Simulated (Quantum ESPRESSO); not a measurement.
# Grüneisen parameters and expansion of CdF2 (Fm-3m), part 2 of 9

Wanted: mode Grüneisen parameters of CdF2 and a free-energy fit over volumes.

Quantum ESPRESSO 7.5; DFT LDA, scalar-relativistic, plane waves, GBRV ultrasoft pseudopotentials.

So far. Step 2 (Probe on a coarse mesh): The start is under -5.1 GPa at this level and looks like an insulator or semiconductor on this mesh.

## (3) Relaxation

The vibrations must be taken about the equilibrium of this functional, not about the starting cell, so the structure is relaxed.

File relax.in:

```
&CONTROL
  calculation   = 'vc-relax'
  prefix        = 'x'
  outdir        = './tmp'
  pseudo_dir    = './pseudo'
  tprnfor       = .true.
  tstress       = .true.
  forc_conv_thr = 2.0d-05
  etot_conv_thr = 1.0d-07
  nstep         = 40
/
&SYSTEM
  ibrav       = 0
  nat         = 3
  ntyp        = 2
  ecutwfc     = 45.0
  ecutrho     = 270.0
  occupations = 'fixed'
  nbnd        = 15
/
&ELECTRONS
  conv_thr         = 1.0d-11
  mixing_beta      = 0.7
  electron_maxstep = 100
/
&IONS
/
&CELL
  press_conv_thr = 0.1
/
ATOMIC_SPECIES
 Cd    112.4140  Cd.upf
 F      18.9984  F.upf
CELL_PARAMETERS angstrom
     0.000000000    2.694000000    2.694000000
     2.694000000    0.000000000    2.694000000
     2.694000000    2.694000000    0.000000000
ATOMIC_POSITIONS crystal
 Cd     0.000000000   0.000000000   0.000000000
 F      0.250000000   0.250000000   0.250000000
 F      0.750000000   0.750000000   0.750000000
K_POINTS automatic
 8 8 8 0 0 0
```

Run with:

```sh
OMP_NUM_THREADS=1 mpirun -n 8 pw.x -nk 8 -in relax.in > relax.out
```

Log:

```text
[banner, memory and clock lines left out]
Program PWSCF v.7.5

     Message from routine setup:
     using ibrav=0 with symmetry is DISCOURAGED, use correct ibrav instead

     G-vector sticks info

     bravais-lattice index     =            0
     lattice parameter (alat)  =       7.1997  a.u.
     unit-cell volume          =     263.8878 (a.u.)^3
     number of atoms/cell      =            3
     number of atomic types    =            2
     number of electrons       =        26.00
     number of Kohn-Sham states=           15
     kinetic-energy cutoff     =      45.0000  Ry
     charge density cutoff     =     270.0000  Ry
     scf convergence threshold =      1.0E-11
     mixing beta               =       0.7000
     number of iterations used =            8  plain     mixing
     energy convergence thresh.=      1.0E-07
     force convergence thresh. =      2.0E-05
     press convergence thresh. =      1.0E-01
     Exchange-correlation=  SLA  PZ   NOGX NOGC
                           (   1   1   0   0   0   0   0)
     nstep                     =           40

     celldm(1)=   7.199651  celldm(2)=   0.000000  celldm(3)=   0.000000
     celldm(4)=   0.000000  celldm(5)=   0.000000  celldm(6)=   0.000000

     crystal axes: (cart. coord. in units of alat)
               a(1) = (   0.000000   0.707107   0.707107 )
               a(2) = (   0.707107   0.000000   0.707107 )
               a(3) = (   0.707107   0.707107   0.000000 )

     reciprocal axes: (cart. coord. in units 2 pi/alat)
               b(1) = ( -0.707107  0.707107  0.707107 )
               b(2) = (  0.707107 -0.707107  0.707107 )
               b(3) = (  0.707107  0.707107 -0.707107 )

     PseudoPot. # 1 for Cd read from file:
     ./pseudo/Cd.upf
     Pseudo is Ultrasoft + core correction, Zval = 12.0
     Using radial grid of  889 points,  6 beta functions with:
                l(1) =   0
                l(2) =   0
                l(3) =   1
                l(4) =   1
                l(5) =   2
                l(6) =   2
     Q(r) pseudized with  6 coefficients,  rinner =    1.000   1.000   1.000
                                                       1.000   1.000

     PseudoPot. # 2 for F  read from file:
     ./pseudo/F.upf
     Pseudo is Ultrasoft, Zval =  7.0
     Using radial grid of  799 points,  4 beta functions with:
                l(1) =   0
                l(2) =   0
                l(3) =   1
                l(4) =   1
     Q(r) pseudized with  8 coefficients,  rinner =    0.950   0.950   0.950

     atomic species   valence    mass     pseudopotential
     Cd               12.00   112.41400     Cd( 1.00)
     F                 7.00    18.99840     F ( 1.00)

     48 Sym. Ops., with inversion, found

   Cartesian axes

     site n.     atom                  positions (alat units)
         1        Cd     tau(   1) = (   0.0000000   0.0000000   0.0000000  )
         2        F      tau(   2) = (   0.3535534   0.3535534   0.3535534  )
         3        F      tau(   3) = (   1.0606602   1.0606602   1.0606602  )

     number of k points=    29
                       cart. coord. in units 2pi/alat
        k(    1) = (   0.0000000   0.0000000   0.0000000), wk =   0.0039062
        k(    2) = (   0.0883883   0.0883883  -0.0883883), wk =   0.0312500
        k(    3) = (   0.1767767   0.1767767  -0.1767767), wk =   0.0312500
        k(    4) = (   0.2651650   0.2651650  -0.2651650), wk =   0.0312500
        k(    5) = (  -0.3535534  -0.3535534   0.3535534), wk =   0.0156250
        k(    6) = (   0.1767767   0.0000000   0.0000000), wk =   0.0234375
        k(    7) = (   0.2651650   0.0883883  -0.0883883), wk =   0.0937500
        k(    8) = (   0.3535534   0.1767767  -0.1767767), wk =   0.0937500
        k(    9) = (  -0.2651650  -0.4419417   0.4419417), wk =   0.0937500
        k(   10) = (  -0.1767767  -0.3535534   0.3535534), wk =   0.0937500
        k(   11) = (  -0.0883883  -0.2651650   0.2651650), wk =   0.0937500
        k(   12) = (   0.0000000  -0.1767767   0.1767767), wk =   0.0468750
        k(   13) = (   0.3535534   0.0000000   0.0000000), wk =   0.0234375
        k(   14) = (   0.4419417   0.0883883  -0.0883883), wk =   0.0937500
        k(   15) = (  -0.1767767  -0.5303301   0.5303301), wk =   0.0937500
        k(   16) = (  -0.0883883  -0.4419417   0.4419417), wk =   0.0937500
[...]
Dense  grid:    19795 G-vectors     FFT dimensions: (  40,  40,  40)

     Smooth grid:    10849 G-vectors     FFT dimensions: (  32,  32,  32)

     Initial potential from superposition of free atoms

     starting charge      25.5000, renormalised to      26.0000

     negative rho (up, down):  2.088E-02 0.000E+00
     Starting wfcs are   17 randomized atomic wfcs

     per-process dynamical memory:    23.1 Mb

     Self-consistent Calculation

     iteration #  1     ecut=    45.00 Ry     beta= 0.70
     Davidson diagonalization with overlap
     ethr =  1.00E-02,  avg # of iterations =  2.1

     Threshold (ethr) on eigenvalues was too large:
     Diagonalizing with lowered threshold

     Davidson diagonalization with overlap
     ethr =  3.47E-04,  avg # of iterations =  1.6

     negative rho (up, down):  2.069E-02 0.000E+00

     total energy              =    -211.75689508 Ry
     estimated scf accuracy    <       0.08753847 Ry

     iteration #  2     ecut=    45.00 Ry     beta= 0.70
     Davidson diagonalization with overlap
     ethr =  3.37E-04,  avg # of iterations =  2.0

     negative rho (up, down):  2.089E-02 0.000E+00

     total energy              =    -211.77174814 Ry
     estimated scf accuracy    <       0.09036165 Ry

     iteration #  3     ecut=    45.00 Ry     beta= 0.70
     Davidson diagonalization with overlap
     ethr =  3.37E-04,  avg # of iterations =  2.0

     negative rho (up, down):  2.092E-02 0.000E+00

     total energy              =    -211.79033131 Ry
     estimated scf accuracy    <       0.00089713 Ry

     iteration #  4     ecut=    45.00 Ry     beta= 0.70
     Davidson diagonalization with overlap
     ethr =  3.45E-06,  avg # of iterations =  2.6

     negative rho (up, down):  2.091E-02 0.000E+00

     total energy              =    -211.79039129 Ry
     estimated scf accuracy    <       0.00008434 Ry

     iteration #  5     ecut=    45.00 Ry     beta= 0.70
     Davidson diagonalization with overlap
     ethr =  3.24E-07,  avg # of iterations =  4.3

     negative rho (up, down):  2.093E-02 0.000E+00

     total energy              =    -211.79043285 Ry
     estimated scf accuracy    <       0.00000131 Ry

     iteration #  6     ecut=    45.00 Ry     beta= 0.70
[...]
3        F      tau(   3) = (   1.0448021   1.0448021   1.0448021  )

     number of k points=    29
                       cart. coord. in units 2pi/alat
[...]
k(   22) = (   0.3589196   0.1794598  -0.0000000), wk =   0.0937500
        k(   23) = (  -0.2691897  -0.4486496   0.6281094), wk =   0.1875000
        k(   24) = (  -0.1794598  -0.3589196   0.5383795), wk =   0.0937500
        k(   25) = (  -0.1794598  -0.5383795   0.7178393), wk =   0.0937500
        k(   26) = (  -0.0897299  -0.4486496   0.6281094), wk =   0.1875000
        k(   27) = (   0.0000000  -0.3589196   0.5383795), wk =   0.0937500
        k(   28) = (  -0.7178393   0.1794598   0.0000000), wk =   0.0468750
        k(   29) = (  -0.7178393   0.3589196  -0.0000000), wk =   0.0234375

     Dense  grid:    18883 G-vectors     FFT dimensions: (  40,  40,  40)

     Smooth grid:    10177 G-vectors     FFT dimensions: (  32,  32,  32)

     Initial potential from superposition of free atoms

     starting charge      25.5000, renormalised to      26.0000

[...]
Starting wfcs are   17 randomized atomic wfcs

     per-process dynamical memory:    31.5 Mb

     Self-consistent Calculation

[...]
total energy              =    -211.79239466 Ry
[...]
iteration #  4     ecut=    45.00 Ry     beta= 0.70
     Davidson diagonalization with overlap
     ethr =  3.19E-06,  avg # of iterations =  2.0

[...]
total energy              =    -211.79244112 Ry
     estimated scf accuracy    <       0.00007709 Ry

     iteration #  5     ecut=    45.00 Ry     beta= 0.70
     Davidson diagonalization with overlap
     ethr =  2.97E-07,  avg # of iterations =  2.0

[...]
total energy              =    -211.79245075 Ry
     estimated scf accuracy    <       0.00000469 Ry

     iteration #  6     ecut=    45.00 Ry     beta= 0.70
     Davidson diagonalization with overlap
     ethr =  1.80E-08,  avg # of iterations =  2.1

     negative rho (up, down):  2.076E-02 0.000E+00

     total energy              =    -211.79245245 Ry
     estimated scf accuracy    <       0.00000062 Ry

     iteration #  7     ecut=    45.00 Ry     beta= 0.70
     Davidson diagonalization with overlap
     ethr =  2.40E-09,  avg # of iterations =  3.2

     negative rho (up, down):  2.076E-02 0.000E+00

     total energy              =    -211.79245261 Ry
     estimated scf accuracy    <          6.0E-09 Ry

     iteration #  8     ecut=    45.00 Ry     beta= 0.70
     Davidson diagonalization with overlap
     ethr =  2.31E-11,  avg # of iterations =  7.3

     negative rho (up, down):  2.076E-02 0.000E+00

     total energy              =    -211.79245263 Ry
     estimated scf accuracy    <          1.4E-09 Ry

     iteration #  9     ecut=    45.00 Ry     beta= 0.70
     Davidson diagonalization with overlap
     ethr =  5.28E-12,  avg # of iterations =  2.1

     negative rho (up, down):  2.076E-02 0.000E+00

     total energy              =    -211.79245263 Ry
     estimated scf accuracy    <          7.0E-11 Ry

     iteration # 10     ecut=    45.00 Ry     beta= 0.70
     Davidson diagonalization with overlap
     ethr =  2.68E-13,  avg # of iterations =  4.4

     negative rho (up, down):  2.076E-02 0.000E+00

     total energy              =    -211.79245263 Ry
     estimated scf accuracy    <          4.1E-12 Ry

     iteration # 11     ecut=    45.00 Ry     beta= 0.70
     Davidson diagonalization with overlap
     ethr =  1.00E-13,  avg # of iterations =  1.2

     negative rho (up, down):  2.076E-02 0.000E+00

     End of self-consistent calculation

          k = 0.0000 0.0000 0.0000 (  1243 PWs)   bands (ev):

[...]
k = 0.2692 0.2692-0.2692 (  1281 PWs)   bands (ev):

[...]
k = 0.1795 0.0000-0.0000 (  1299 PWs)   bands (ev):

[...]
k = 0.2692 0.0897-0.0897 (  1295 PWs)   bands (ev):

[...]
k = 0.3589 0.1795-0.1795 (  1292 PWs)   bands (ev):

[...]
k = 0.0000-0.1795 0.1795 (  1303 PWs)   bands (ev):

[...]
k = 0.3589 0.0000-0.0000 (  1299 PWs)   bands (ev):

[...]
k = 0.4486 0.0897-0.0897 (  1286 PWs)   bands (ev):

[...]
k =-0.1795-0.5384 0.5384 (  1281 PWs)   bands (ev):

[...]
k =-0.0897-0.4486 0.4486 (  1285 PWs)   bands (ev):

[...]
k = 0.0000-0.3589 0.3589 (  1304 PWs)   bands (ev):

[...]
k = 0.5384 0.0000-0.0000 (  1282 PWs)   bands (ev):

[...]
k =-0.0897-0.6281 0.6281 (  1291 PWs)   bands (ev):

[...]
k = 0.0000-0.5384 0.5384 (  1288 PWs)   bands (ev):

[...]
k =-0.7178-0.0000 0.0000 (  1298 PWs)   bands (ev):

[...]
k = 0.3589 0.1795-0.0000 (  1291 PWs)   bands (ev):

   -15.4349 -14.7338  -0.4288  -0.3569   0.2592   0.3170   0.7821   2.0395
     2.9724   3.0837   4.1937   4.4918   4.6828  10.7167  15.2786

          k =-0.2692-0.4486 0.6281 (  1286 PWs)   bands (ev):

   -15.2555 -14.8863  -0.3333  -0.1732   0.3446   0.6866   0.8075   1.5355
     2.7501   2.7872   3.7162   4.4801   4.7486  11.9357  14.8733

          k =-0.1795-0.3589 0.5384 (  1272 PWs)   bands (ev):

   -15.0861 -15.0437  -0.3009  -0.1274   0.5629   0.6394   0.8590   1.4104
     2.5607   2.8735   3.3413   4.4862   4.7707  12.6133  14.5906

          k =-0.1795-0.5384 0.7178 (  1289 PWs)   bands (ev):

   -15.2433 -14.8771  -0.3285   0.0475   0.0860   0.7576   0.7940   1.5771
     2.4109   2.4287   4.3354   4.3664   4.8620  12.2555  14.8725

          k =-0.0897-0.4486 0.6281 (  1276 PWs)   bands (ev):

   -15.1176 -14.9895  -0.3064   0.1449   0.3426   0.5958   0.7204   1.3908
     2.3334   2.7659   3.7751   4.3639   4.9076  12.9382  15.2646

          k = 0.0000-0.3589 0.5384 (  1280 PWs)   bands (ev):

   -15.1187 -14.9975  -0.2686   0.0991   0.2940   0.6600   0.7087   1.3364
     2.4993   3.1393   3.3193   4.3965   4.8594  12.7364  15.2897

          k =-0.7178 0.1795 0.0000 (  1290 PWs)   bands (ev):

   -15.1609 -14.9347  -0.5211   0.3755   0.4074   0.5945   0.7799   1.4299
     2.1448   2.2547   4.2899   4.4049   4.9486  13.1019  15.1730

          k =-0.7178 0.3589-0.0000 (  1256 PWs)   bands (ev):

   -15.0496 -15.0496  -0.1957   0.1669   0.3794   0.5300   0.5300   1.3663
     2.2922   3.3268   3.3268   4.2426   4.9935  13.1423  16.1721

     highest occupied, lowest unoccupied level (ev):     4.9935    7.9062

!    total energy              =    -211.79245263 Ry
     estimated scf accuracy    <          3.3E-14 Ry

     The total energy is the sum of the following terms:
     one-electron contribution =     -56.75456848 Ry
     hartree contribution      =      50.51853617 Ry
     xc contribution           =     -57.41703204 Ry
     ewald contribution        =    -148.13938829 Ry

     convergence has been achieved in  11 iterations

     negative rho (up, down):  2.076E-02 0.000E+00

     Forces acting on atoms (cartesian axes, Ry/au):

     atom    1 type  1   force =     0.00000000   -0.00000000   -0.00000000
     atom    2 type  2   force =     0.00000000    0.00000000    0.00000000
     atom    3 type  2   force =     0.00000000    0.00000000    0.00000000

     Total force =     0.000000     Total SCF correction =     0.000000

     Computing stress (Cartesian axis) and pressure

     negative rho (up, down):  2.076E-02 0.000E+00
          total   stress  (Ry/bohr**3)                   (kbar)     P=        0.77
   0.00000526  -0.00000000  -0.00000000            0.77       -0.00       -0.00
  -0.00000000   0.00000526  -0.00000000           -0.00        0.77       -0.00
  -0.00000000  -0.00000000   0.00000526           -0.00       -0.00        0.77

     XML data file, charge density, pseudopotentials, collected wavefunctions
```

The job ended after 14 s (8 MPI ranks of Arm Neoverse N1, shared host).

The steps of the relaxation:

| step | energy less that of the first step (eV) | largest force (eV/Å) | volume (Å³) |
| --- | --- | --- | --- |
| 1 | 0.0000 | 0.0000 | 39.10 |
| 2 | -0.0229 | 0.0000 | 38.10 |
| 3 | -0.0282 | 0.0000 | 37.31 |
| 4 | -0.0282 | 0.0000 | 37.38 |
| 5 | -0.0282 | 0.0000 | 37.38 |
| 6 | -0.0275 | 0.0000 | 37.38 |

| conventional cell, symmetrised | before | after | change |
| --- | --- | --- | --- |
| a (Å) | 5.388 | 5.307 | -1.5 % |
| b (Å) | 5.388 | 5.307 | -1.5 % |
| c (Å) | 5.388 | 5.307 | -1.5 % |
| volume (Å³/atom) | 13.03 | 12.46 | -4.4 % |

Final coordinates:

```
CELL_PARAMETERS angstrom
0.00000 2.65372 2.65372
2.65372 0.00000 2.65372
2.65372 2.65372 0.00000
ATOMIC_POSITIONS crystal
Cd 0.00000 0.00000 0.00000
F 0.25000 0.25000 0.25000
F 0.75000 0.75000 0.75000
```

This step gave:

```yaml
volume_per_atom: 12.46 Å³
pressure: 0.077 GPa
gap_on_the_k_mesh: 2.913 eV
```

After the last step pw.x solved the final cell once more on a basis chosen for it, which moves the energy without moving the atoms.

[end of part 2 of 9]

[Logs are printed without paths, hosts, clocks, repeated set-up lines and the standing remarks that a program may print on its own settings, such as how far it seeks lower states.]

[Hosts, paths, dates, database ids (printed as entryN), source tags and the programs' standing remarks are cut or masked in the printed files.]

[A step with changed settings may run another functional than the one named; its input shows which.]

[Of the runs on displaced cells, only some may be shown.]
